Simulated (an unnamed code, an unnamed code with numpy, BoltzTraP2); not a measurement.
## BiB (invented, zincblende type): band edges, effective masses and transport

Aim: where do the bands of BiB (invented, zincblende type) have their extrema, how heavy are electrons and holes, and what Seebeck coefficient follows?

Main program and level: unnamed code; DFT PBE, scalar-relativistic, plane waves, PAW.

This is a report of a sequence of runs, with most program output left out.

### Step 1. Set-up

Symmetry: F-43m, No. 216, cubic system. Conventional cell: a = 5.427 Å, b = 5.427 Å, c = 5.427 Å, α = 90.00°, β = 90.00°, γ = 90.00°. Nearest to B lie 4 Bi at 2.35 Å. Bi has 4 B at 2.35 Å nearest. Farther neighbours are not listed.

### Step 2. A first look on a coarse mesh

A cheap first run: it tells metal from semiconductor and sets the mesh and the occupations of what follows.

Contents of input.yaml:

```yaml
crystal:
  lattice:
    - [0.0, 2.71355, 2.71355]
    - [2.71355, 0.0, 2.71355]
    - [2.71355, 2.71355, 0.0]
  atoms:
    - { symbol: B, position: [0.0, 0.0, 0.0] }
    - { symbol: Bi, position: [0.75, 0.75, 0.75] }
kpoints:
  mp_grid: { grid: [6, 6, 6] }
hamiltonian:
  xc: pbe
scf:
  occupations: { method: gaussian, width: 0.1 }
output:
  forces: true
  stress: true
  eigenvalues: true
```

On the command line:

```
$ dft run input.yaml --threads 2 --pin off --max-ram 5120MiB --backend cpu --events-out ev --progress --plain --runs-dir out
```

Run time: 0.54 s. Hardware: 2 threads of Arm Neoverse V2, shared host; peak memory 0.27 GiB; 0.92 s of CPU time.

Numbers from this step:

```yaml
free_energy: -12550.8189 eV
pressure: 4.131 GPa
energy_per_atom: -6275.4095 eV
volume_per_atom: 19.98 Å³
vbm_k: 0, 0, 0
cbm_k: 0, 0, -0.5
gap_on_the_ground_state_mesh: 0.5438 eV
direct_gap_on_the_ground_state_mesh: 0.5477 eV
```

The cell starts compressed (4.1 GPa), and the mesh shows a gap of 0.54 eV.

### Step 3. Relaxation

Gaps and masses hang on the geometry, which is therefore relaxed at this level first.

input.yaml, the sections that differ from step 2:

```yaml
kpoints:
  mp_grid: { grid: [12, 12, 12] }
scf:
  occupations: { method: gaussian, width: 0.02 }
relax:
  adjacent_minimum: "off"
  f_tol: 0.005
  max_steps: 80
  cell: { stress_tol: 0.05 }
# crystal, hamiltonian, output: as in step 2
```

Wall time 9.8 s (2 threads); peak memory 0.36 GiB.

Relaxation path:

| step | energy less that of the first step (eV) | largest force component (eV/Å) | pressure (GPa) | volume (Å³) |
| --- | --- | --- | --- | --- |
| 1 | 0.0000 | 0.0000 | 4.32 | 39.96 |
| 2 | -0.0223 | 0.0000 | -1.37 | 42.94 |
| 3 | -0.0263 | 0.0000 | -0.14 | 42.19 |
| 4 | -0.0264 | 0.0000 | 0.01 | 42.10 |
| 5* | -0.0276 | 0.0000 | 0.02 | 42.10 |

Relaxation steps marked * repeat the geometry before them on a plane-wave basis chosen anew for their cell, so energy and pressure can jump there.

Forces are held to the 24 operations that the run works with; a distortion that breaks them can't arise in this run.

| conventional cell, symmetrised | before | after | change |
| --- | --- | --- | --- |
| a (Å) | 5.427 | 5.522 | +1.8 % |
| b (Å) | 5.427 | 5.522 | +1.8 % |
| c (Å) | 5.427 | 5.522 | +1.8 % |
| volume (Å³/atom) | 19.98 | 21.05 | +5.3 % |

The relaxed structure:

```xyz
2
Lattice="0.0000 2.7611 2.7611 2.7611 0.0000 2.7611 2.7611 2.7611 0.0000" Properties=species:S:1:pos:R:3 pbc="T T T"
B     0.0000    0.0000    0.0000
Bi    4.1416    4.1416    4.1416
```

Numbers from this step:

```
free energy                         : -12550.8785 eV
pressure                            : 0.02243 GPa
energy per atom                     : -6275.4392 eV
volume per atom                     : 21.05 Å³
CBM k                               : 0, 0, 0
gap on the ground-state mesh        : 0.1560 eV
direct gap on the ground-state mesh : 0.1560 eV
```

The relaxation ends with a pressure of 0.02 GPa.

### Step 4. Tight relaxation

The runs that follow take small differences, which need a base closer to rest than an ordinary relaxation gives.

input.yaml, the sections that differ from step 3:

```yaml
crystal:
  lattice:
    - [0.0, 2.7610724681, 2.7610724681]
    - [2.7610724681, 0.0, 2.7610724681]
    - [2.7610724681, 2.7610724681, 0.0]
  atoms:
    - { symbol: B, position: [0.0, 0.0, 0.0] }
    - { symbol: Bi, position: [0.75, 0.75, 0.75] }
scf:
  occupations: { method: gaussian, width: 0.01 }
relax:
  adjacent_minimum: "off"
  f_tol: 0.001
  max_steps: 60
  cell: { stress_tol: 0.01 }
# kpoints, hamiltonian, output: as in step 3
```

Elapsed: 7.7 s, on 2 threads; peak memory 0.36 GiB; 15 s of CPU time.

Little changed from the start: no atom moved by 0.005 Å and no cell edge by 0.1 %.

Numbers from this step:

```yaml
pressure: 4.22e-7 GPa
volume_per_atom: 21.06 Å³
gap_on_the_ground_state_mesh: 0.1537 eV
direct_gap_on_the_ground_state_mesh: 0.1537 eV
```

Between step 3 and this run (smearing width 0.01 eV and other force threshold) the value for the gap on the ground-state mesh moves from 0.156 eV to 0.154 eV.

### Step 5. Band mesh and path

Transport needs the bands over the whole zone. They are solved at fixed density on 20×20×20 points, with empty bands.

Contents of input.yaml:

```yaml
crystal:
  lattice:
    - [0.0, 2.761354974, 2.761354974]
    - [2.761354974, 0.0, 2.761354974]
    - [2.761354974, 2.761354974, 0.0]
  atoms:
    - { symbol: B, position: [0.0, 0.0, 0.0] }
    - { symbol: Bi, position: [0.75, 0.75, 0.75] }
kpoints:
  mp_grid: { grid: [12, 12, 12] }
  band_path:
    path:
      - [[0.0, 0.0, 0.0], [-0.5, -0.5, 0.0], [-0.375, -0.375, 0.25]]
      - [[-0.375, 0.0, 0.375], [0.0, 0.0, 0.0], [0.0, 0.0, 0.5], [-0.5, -0.25, 0.25], [-0.5, -0.5, 0.0]]
    npoints: 8
hamiltonian:
  xc: pbe
scf:
  occupations: { method: gaussian, width: 0.01 }
  n_extra_bands: 8
output:
  eigenvalues: true
  boltztrap: { nscf_kmesh: [20, 20, 20] }
checkpoint:
  read: start.run
  write: ck
  compress: false
  write_wavefunctions: false
  write_every: 100000
```

Run time: 7.8 s. Hardware: 2 threads; peak memory 0.34 GiB.

The electronic bands at the labelled points (eV, zero at the Fermi level of the run; v1 is the highest filled band, c1 the lowest empty one):

| point | v3 | v2 | v1 | c1 | c2 | c3 | c4 |
| --- | --- | --- | --- | --- | --- | --- | --- |
| Γ | -0.08 | -0.08 | -0.08 | 0.08 | 2.71 | 2.71 | 2.71 |
| halfway | -4.54 | -2.28 | -2.28 | 1.01 | 2.39 | 5.68 | 5.68 |
| X | -7.81 | -3.46 | -3.46 | 0.81 | 0.91 | 8.21 | 8.45 |
| halfway | -7.74 | -4.06 | -3.34 | 0.96 | 1.81 | 7.66 | 7.95 |
| U | -7.53 | -4.81 | -2.97 | 1.23 | 3.54 | 6.91 | 7.14 |
| jump to K | -7.53 | -4.81 | -2.97 | 1.23 | 3.54 | 6.91 | 7.14 |
| halfway | -5.13 | -3.18 | -1.05 | 1.75 | 3.93 | 4.07 | 4.49 |
| Γ | -0.08 | -0.08 | -0.08 | 0.08 | 2.71 | 2.71 | 2.71 |
| halfway | -4.73 | -1.04 | -1.04 | 0.63 | 3.79 | 3.79 | 4.63 |
| L | -7.65 | -1.65 | -1.65 | 0.27 | 4.06 | 4.06 | 5.93 |
| halfway | -7.41 | -4.02 | -2.58 | 2.13 | 3.47 | 5.14 | 6.71 |
| W | -7.51 | -4.52 | -4.13 | 3.19 | 3.81 | 4.90 | 6.00 |
| halfway | -7.67 | -4.03 | -3.83 | 1.88 | 1.93 | 7.01 | 7.23 |
| X | -7.81 | -3.46 | -3.46 | 0.81 | 0.91 | 8.21 | 8.45 |

On this path the gap is direct, 0.15 eV, with the valence top at Γ and the conduction bottom at Γ.

### Step 6. Search between mesh points

An extremum need not lie on a mesh point. Small steps around each candidate give slope and curvature, and a Newton step moves towards the true extremum.

input.yaml, the sections that differ from step 5:

```yaml
kpoints:
  mp_grid: { grid: [12, 12, 12] }
output:
  eigenvalues: true
  eigenstates:
    kpoints:
      - [0.0, 0.4, 0.4]
      - [0.0, 0.421650635, 0.421650635]
      - [0.021650635, 0.4, 0.421650635]
      - [0.021650635, 0.421650635, 0.4]
      - [0.015309311, 0.415309311, 0.430618622]
      - [-0.015309311, 0.415309311, 0.4]
      - [0.015309311, 0.430618622, 0.415309311]
      - [-0.015309311, 0.4, 0.415309311]
      - [0.030618622, 0.415309311, 0.415309311]
      - [0.0, 0.384690689, 0.415309311]
      - [0.0, 0.378349365, 0.378349365]
      - [-0.021650635, 0.4, 0.378349365]
      - [-0.021650635, 0.378349365, 0.4]
      - [-0.015309311, 0.384690689, 0.369381378]
      - [0.015309311, 0.384690689, 0.4]
      - [-0.015309311, 0.369381378, 0.384690689]
      - [0.015309311, 0.4, 0.384690689]
      - [-0.030618622, 0.384690689, 0.384690689]
      - [0.0, 0.415309311, 0.384690689]
# crystal, hamiltonian, scf, checkpoint: as in step 5
```

Run time: 2.7 s. Hardware: 2 threads; peak memory 0.34 GiB; 5.2 s of CPU time.

### Step 7. Locating the extrema

input.yaml, the sections that differ from step 6:

```yaml
output:
  eigenvalues: true
  eigenstates:
    kpoints:
      - [0.0, 0.3947272, 0.3947272]
      - [0.0, 0.401944078, 0.401944078]
      - [0.007216878, 0.3947272, 0.401944078]
      - [0.007216878, 0.401944078, 0.3947272]
      - [0.005103104, 0.399830304, 0.404933407]
      - [-0.005103104, 0.399830304, 0.3947272]
      - [0.005103104, 0.404933407, 0.399830304]
      - [-0.005103104, 0.3947272, 0.399830304]
      - [0.010206207, 0.399830304, 0.399830304]
      - [0.0, 0.389624096, 0.399830304]
      - [0.0, 0.387510322, 0.387510322]
      - [-0.007216878, 0.3947272, 0.387510322]
      - [-0.007216878, 0.387510322, 0.3947272]
      - [-0.005103104, 0.389624096, 0.384520993]
      - [0.005103104, 0.389624096, 0.3947272]
      - [-0.005103104, 0.384520993, 0.389624096]
      - [0.005103104, 0.3947272, 0.389624096]
      - [-0.010206207, 0.389624096, 0.389624096]
      - [0.0, 0.399830304, 0.389624096]
# crystal, kpoints, hamiltonian, scf, checkpoint: as in step 6
```

Wall time 2.7 s (2 threads); peak memory 0.34 GiB; 5.2 s of CPU time.

### Step 8. Effective masses

The curvature is taken from levels at small steps around each extremum, in 13 directions and at two step lengths.

input.yaml, the sections that differ from step 7:

```yaml
output:
  eigenvalues: true
  eigenstates:
    kpoints:
      - [0.0, 0.0, 0.0]
      - [0.0, 0.003515866, 0.003515866]
      - [0.003515866, 0.0, 0.003515866]
      - [0.003515866, 0.003515866, 0.0]
      - [0.002486093, 0.002486093, 0.004972186]
      - [-0.002486093, 0.002486093, 0.0]
      - [0.002486093, 0.004972186, 0.002486093]
      - [-0.002486093, 0.0, 0.002486093]
      [... 204 more points cut here ...]
# crystal, kpoints, hamiltonian, scf, checkpoint: as in step 7
```

It took 6.5 s on 2 threads; peak memory 0.34 GiB.

Numbers from this step:

```
gap                             : 0.1537 eV
least direct gap at the extrema : 0.1537 eV
```

Principal masses from central differences at 0.008 and 0.03 1/Å; none where several bands meet, where no mass tensor could be fitted or where the gap at the point is too small for a parabola. Band extrema:

| band | point | k1 | k2 | k3 | valleys in the zone | degeneracy | E - E_VBM (eV) | direct gap there (eV) | m1 (m_e) | m2 (m_e) | m3 (m_e) | DOS mass of one valley (m_e) | conductivity mass (m_e) | non-parabolicity (1/eV) |
| --- | --- | --- | --- | --- | --- | --- | --- | --- | --- | --- | --- | --- | --- | --- |
| conduction | Γ | 0 | 0 | 0 | 1 | 1 | 0.1537 | 0.1537 | 0.0129 | 0.0129 | 0.0129 | 0.0129 | 0.0129 | 5.7 |
| conduction | L | 0 | 0 | -0.5 | 4 | 1 | 0.3503 | 1.919 | 0.103 | 0.103 | 2.47 | 0.296 | 0.151 | 0.54 |
| conduction | Γ-X 0.79 | 0 | 0.394 | 0.394 | 6 | 1 | 0.727 | 3.892 | 0.214 | 0.214 | 1.3 | 0.391 | 0.297 | - |
| valence | Γ | 0 | 0 | 0 | 1 | 3 | 0 | 0.1537 | - | - | - | - | - | - |

Cartesian directions of the cell. Directional masses, by row:

| band | point | branch from the edge | offset from the edge (eV) | m along 100 (m_e) | m along 010 (m_e) | m along 001 (m_e) | m along 110 (m_e) | m along 101 (m_e) | m along 011 (m_e) | m along 111 (m_e) |
| --- | --- | --- | --- | --- | --- | --- | --- | --- | --- | --- |
| conduction | Γ | 1 | 0 | 0.0129 | 0.0129 | 0.0129 | 0.0129 | 0.0129 | 0.0129 | 0.013 |
| conduction | L | 1 | 0 | 0.151 | 0.151 | 0.151 | 0.284 | 0.103 | 0.103 | 0.115 |
| conduction | Γ-X 0.79 | 1 | 0 | 1.13 | 0.212 | 0.212 | 0.373 | 0.373 | 0.213 | 0.3 |
| valence | Γ | 1 | 0 | 0.231 | 0.231 | 0.231 | 1.5 | 1.5 | 1.5 | 0.53 |
| valence | Γ | 2 | 0 | 0.231 | 0.231 | 0.231 | 0.231 | 0.231 | 0.231 | 0.53 |
| valence | Γ | 3 | 0 | 0.0126 | 0.0126 | 0.0126 | 0.0121 | 0.0121 | 0.0121 | 0.012 |

Band alignment, in eV, zero at the valence-band maximum:

|  | energy (eV) |
| --- | --- |
| conduction Γ | 0.15 |
| conduction L | 0.35 |
| conduction Γ-X 0.79 | 0.73 |
| valence Γ | 0.00 |
| valence Γ | 0.00 |
| valence Γ | 0.00 |

The refined gap is 0.154 eV, within a few meV of the value on the ground-state mesh. The valence top is threefold here, which spin–orbit coupling would split.

### Step 9. Transport from the interpolated bands

The bands are interpolated by star functions and summed on a fine mesh. With rigid bands and one relaxation time τ, the Seebeck coefficient is free of τ and the conductivities scale with it.

This step: DFT PBE, scalar-relativistic, plane waves, PAW (unnamed code with numpy post-processing).

Numbers from this step:

```
hole density-of-states mass at 300 K     : 0.719 m_e, all valleys
electron density-of-states mass at 300 K : 0.0423 m_e, all valleys; rough where light
gap used                                 : 0.1537 eV
```

Rigid bands, constant relaxation time; rows that the mesh does not resolve are left out; x, y and z agree. Transport, by row, the first 40 of 43 rows:

| T (K) | doping (cm^-3, + holes) | mu - E_VBM (eV) | S x (uV/K) | sigma/tau x (1/(Ω m s)) | kappa_e/tau x (W/(m K s)) | S² sigma/tau x (W/(m K² s)) | R_H, B along z (cm³/C) | Lorenz number (1e-8 V²/K²) | conductivity mass (m_e) | minority/majority carriers | mean S with tau ~ 1/DOS (uV/K) |
| --- | --- | --- | --- | --- | --- | --- | --- | --- | --- | --- | --- |
| 300 | -1.00e21 | 0.7461 | -30.2 | 1.30e20 | 9.73e14 | 1.18e11 | -0.0051 | 2.5 | 0.217 | 4.50e-15 | 13.6 |
| 300 | -3.00e20 | 0.544 | -49.8 | 4.85e19 | 3.40e14 | 1.20e11 | -0.0182 | 2.34 | 0.174 | 3.70e-11 | -25 |
| 300 | -1.00e20 | 0.4397 | -89.9 | 1.86e19 | 1.26e14 | 1.50e11 | -0.061 | 2.25 | 0.151 | 6.30e-9 | -18.4 |
| 300 | -3.00e19 | 0.3743 | -140.1 | 6.68e18 | 5.06e13 | 1.31e11 | -0.238 | 2.52 | 0.126 | 2.60e-7 | 63.5 |
| 300 | 1.00e18 | 0.0697 | 430.7 | 1.05e17 | 2.15e12 | 1.95e10 | 5.72 | 6.83 | 0.271 | 0.0083 | -219 |
| 300 | 3.00e18 | 0.0403 | 381.5 | 3.00e17 | 2.52e12 | 4.37e10 | 2.72 | 2.8 | 0.282 | 9.00e-4 | 105.7 |
| 300 | 1.00e19 | 0.0052 | 287.7 | 1.01e18 | 6.92e12 | 8.40e10 | 0.824 | 2.27 | 0.278 | 7.00e-5 | 189.1 |
| 300 | 3.00e19 | -0.0332 | 205.6 | 3.16e18 | 2.03e13 | 1.34e11 | 0.256 | 2.14 | 0.268 | 5.30e-6 | 135.1 |
| 300 | 1.00e20 | -0.0916 | 120.8 | 1.13e19 | 6.70e13 | 1.65e11 | 0.0672 | 1.97 | 0.249 | 1.60e-7 | 91 |
| 300 | 3.00e20 | -0.189 | 53.2 | 3.41e19 | 2.26e14 | 9.65e10 | 0.0198 | 2.21 | 0.248 | 1.30e-9 | 35 |
| 300 | 1.00e21 | -0.4038 | 26.3 | 9.51e19 | 6.90e14 | 6.59e10 | 0.00523 | 2.42 | 0.296 | 9.40e-14 | 11.1 |
| 600 | -1.00e21 | 0.7287 | -61.2 | 1.27e20 | 1.88e15 | 4.74e11 | -0.00516 | 2.48 | 0.223 | 3.70e-8 | 4.9 |
| 600 | -3.00e20 | 0.5305 | -96.5 | 4.70e19 | 6.27e14 | 4.37e11 | -0.0184 | 2.23 | 0.18 | 5.80e-6 | -34.5 |
| 600 | -1.00e20 | 0.4151 | -154.9 | 1.77e19 | 2.30e14 | 4.25e11 | -0.0615 | 2.17 | 0.159 | 1.60e-4 | -6.7 |
| 600 | -3.00e19 | 0.3275 | -217.9 | 6.10e18 | 9.84e13 | 2.90e11 | -0.238 | 2.69 | 0.139 | 0.0029 | -4.9 |
| 600 | -1.00e19 | 0.2614 | -252.6 | 2.45e18 | 6.44e13 | 1.56e11 | -0.756 | 4.39 | 0.119 | 0.03 | -46.4 |
| 600 | -3.00e18 | 0.205 | -228.4 | 1.15e18 | 6.76e13 | 5.98e10 | -1.74 | 9.83 | - | 0.24 | -92.7 |
| 600 | -1.00e18 | 0.1795 | -164.6 | 8.66e17 | 7.78e13 | 2.35e10 | -2.07 | 15 | - | 0.6 | -116.8 |
| 600 | -1.00e17 | 0.1672 | -113.1 | 7.83e17 | 8.31e13 | 1.00e10 | -2.04 | 17.7 | - | 0.95 | -129.2 |
| 600 | 1.00e17 | 0.1645 | -99.8 | 7.69e17 | 8.41e13 | 7.65e9 | -2.01 | 18.2 | - | 0.95 | -131.9 |
| 600 | 1.00e18 | 0.1524 | -34 | 7.26e17 | 8.76e13 | 8.37e8 | -1.74 | 20.1 | - | 0.61 | -143.2 |
| 600 | 3.00e18 | 0.1285 | 111 | 7.33e17 | 8.65e13 | 9.03e9 | -0.831 | 19.7 | - | 0.25 | -161.3 |
| 600 | 1.00e19 | 0.0772 | 292.6 | 1.25e18 | 5.92e13 | 1.07e11 | 0.334 | 7.89 | - | 0.037 | -136.4 |
| 600 | 3.00e19 | 0.016 | 272.1 | 3.34e18 | 5.16e13 | 2.47e11 | 0.207 | 2.57 | 0.254 | 0.004 | 50.5 |
| 600 | 1.00e20 | -0.0665 | 182.5 | 1.11e19 | 1.24e14 | 3.71e11 | 0.0628 | 1.86 | 0.253 | 2.40e-4 | 124.2 |
| 600 | 3.00e20 | -0.1779 | 102.3 | 3.27e19 | 3.99e14 | 3.42e11 | 0.0194 | 2.03 | 0.258 | 9.50e-6 | 68.9 |
| 600 | 1.00e21 | -0.397 | 51.3 | 9.44e19 | 1.32e15 | 2.48e11 | 0.00523 | 2.34 | 0.299 | 4.10e-8 | 23.3 |
| 900 | -1.00e21 | 0.7034 | -92.5 | 1.22e20 | 2.66e15 | 1.04e12 | -0.00524 | 2.43 | 0.232 | 1.10e-5 | -7.7 |
| 900 | -3.00e20 | 0.5035 | -140.4 | 4.44e19 | 9.10e14 | 8.77e11 | -0.0187 | 2.28 | 0.19 | 4.90e-4 | -41.9 |
| 900 | -1.00e20 | 0.3739 | -202.6 | 1.66e19 | 3.84e14 | 6.83e11 | -0.0606 | 2.56 | 0.171 | 0.0078 | -38.4 |
| 900 | -3.00e19 | 0.2688 | -237.9 | 6.23e18 | 3.12e14 | 3.52e11 | -0.184 | 5.56 | - | 0.091 | -67.4 |
| 900 | -1.00e19 | 0.2092 | -182 | 3.77e18 | 3.96e14 | 1.25e11 | -0.266 | 11.7 | - | 0.39 | -95 |
| 900 | -3.00e18 | 0.1829 | -116.4 | 3.24e18 | 4.40e14 | 4.40e10 | -0.249 | 15.1 | - | 0.75 | -104.3 |
| 900 | -1.00e18 | 0.1751 | -92 | 3.15e18 | 4.50e14 | 2.66e10 | -0.233 | 15.9 | - | 0.91 | -105.9 |
| 900 | -1.00e17 | 0.1715 | -80.3 | 3.11e18 | 4.53e14 | 2.01e10 | -0.224 | 16.2 | - | 0.99 | -106.5 |
| 900 | 1.00e17 | 0.1708 | -77.7 | 3.10e18 | 4.54e14 | 1.87e10 | -0.221 | 16.3 | - | 0.99 | -106.4 |
| 900 | 1.00e18 | 0.1673 | -65.7 | 3.08e18 | 4.57e14 | 1.33e10 | -0.211 | 16.5 | - | 0.91 | -107.1 |
| 900 | 3.00e18 | 0.1595 | -38.1 | 3.03e18 | 4.62e14 | 4.41e9 | -0.185 | 17 | - | 0.75 | -108.2 |
| 900 | 1.00e19 | 0.1335 | 56.7 | 3.06e18 | 4.57e14 | 9.85e9 | -0.0792 | 16.6 | - | 0.39 | -105.9 |
| 900 | 3.00e19 | 0.0754 | 204 | 4.21e18 | 3.56e14 | 1.75e11 | 0.079 | 9.38 | - | 0.095 | -61.4 |

Mean of the diagonal. The Seebeck coefficient by p-type doping:

| p-type doping (cm^-3) | 300 K (μV/K) | 600 K (μV/K) | 900 K (μV/K) |
| --- | --- | --- | --- |
| 1.0e17 | - | -99.8 | -77.7 |
| 1.0e18 | 431 | -34 | -65.7 |
| 3.0e18 | 382 | 111 | -38.1 |
| 1.0e19 | 288 | 293 | 56.7 |
| 3.0e19 | 206 | 272 | 204 |
| 1.0e20 | 121 | 182 | 214 |
| 3.0e20 | 53.2 | 102 | 141 |
| 1.0e21 | 26.3 | 51.3 | 75.8 |

(Continued in part 2 of 2.)

[Launcher and loader lines and one remark on files are left out of these logs.]

[Logs are printed without paths, hosts, clocks, repeated set-up lines and the standing remarks that a program may print on its own settings, such as how far it seeks lower states.]

[Hosts, paths, dates, database ids (printed as entryN), source tags and the programs' standing remarks are cut or masked in the printed files.]
